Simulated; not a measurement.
# BaCdBO3F (built on the sites of a database entry of BaZnBO3F), mode at q = (0, -0.5, -0.5) of 71.6i cm⁻¹, pattern of space group no. 8: energy from the parent against largest atomic shift, fitted and tested on a withheld row

System: BaCdBO3F (built on the sites of a database entry of BaZnBO3F), mode at q = (0, -0.5, -0.5) of 71.6i cm⁻¹, pattern of space group no. 8, 2 Ba, 2 Cd, 2 B, 6 O and 2 F in the cell. Cell as run: a = 5.188, b = 6.815, c = 6.815 Å, angles 80.8, 67.6, 67.6°, 14 atoms. From the study “What BaCdBO3F (built on the sites of a database entry of BaZnBO3F) distorts into”.

Method: DFT PBEsol, scalar-relativistic, plane waves, PAW. Settings shared by all rows: cutoff 420 eV. Each path keeps the symmetry of its pattern, so a lower phase may lie along a pattern not tried. The q mesh stands for a supercell only 8.8 Å across, so branches between the solved wavevectors are rough. Spin-orbit coupling is left out, which can matter for the heavy elements here. The starting cell was built on a prototype and not taken from a measurement, so the phase need not exist.

Computed values, one withheld:

```tsv
largest atomic shift (Å)	energy from the parent (meV/atom)
0	0.000
0.04	-0.060
0.08	-0.233
0.14	?
0.22	-1.440
0.32	-2.163
0.45	-1.012
0.6	7.518
```

**Question.** Choose a law, fit it, and give the withheld energy from the parent (largest atomic shift = 0.14 Å).

**Law.** Measured from the parent, where it is zero, the energy is expanded in even powers of the amplitude, as for a mode whose two signs are alike. In symbols, E = c2 u² + c4 u⁴ + c6 u⁶, with energy from the parent in meV/atom.

**Fit.** Least squares on 6 rows gives c2 = -37.3848, c4 = 157.484 and c6 = 12.144.

```tsv
largest atomic shift (Å)	computed	fit	computed − fit
0.04	-0.060	-0.0594	-0.0006
0.08	-0.233	-0.2328	-0.0002
0.22	-1.440	-1.4391	-0.0009
0.32	-2.163	-2.1638	0.0008
0.45	-1.012	-1.0118	-0.0002
0.6	7.518	7.5180	0.0000
```

The quadratic term is negative, so the parent is unstable along this mode; the fit's minimum lies at u = 0.342 Å, 2.2 meV/atom down.

**Prediction.** At largest atomic shift = 0.14 Å the law predicts -0.6722 meV/atom. The computed value is -0.673 meV/atom, 0.0008 below the prediction. The row lies between fitted rows, so this is an interpolation. The miss is 1.5 times the rms residual of the fit, 0.0006.

Measured cost of this study's runs, whether or not they are used above (PBEsol, BaCdBO3F, cutoff 420 eV), all on 8 threads of Intel Xeon 6975P-C (Granite Rapids), shared host:

| run | atoms | k-mesh | q-mesh | runs | wall time |
| --- | --- | --- | --- | --- | --- |
| SCF | 7 | 6×6×4 | – | 1 | 0.87 s |
| cell relaxation | 7 | 6×6×4 | – | 3 | 3.4 to 5.3 s each |
| DFPT phonons | 7 | 6×6×4 | – | 1 | 40 s |
| DFPT phonons | 7 | 6×6×4 | 2×2×2 | 1 | 1.7 min |
| SCF | 14 | 4×4×4 | – | 8 | 2.3 to 2.8 s each |

[Logs are printed without paths, hosts, clocks, repeated set-up lines and the standing remarks that a program may print on its own settings, such as how far it seeks lower states.]

[Hosts, paths, dates, database ids (printed as entryN), source tags and the programs' standing remarks are cut or masked in the printed files.]
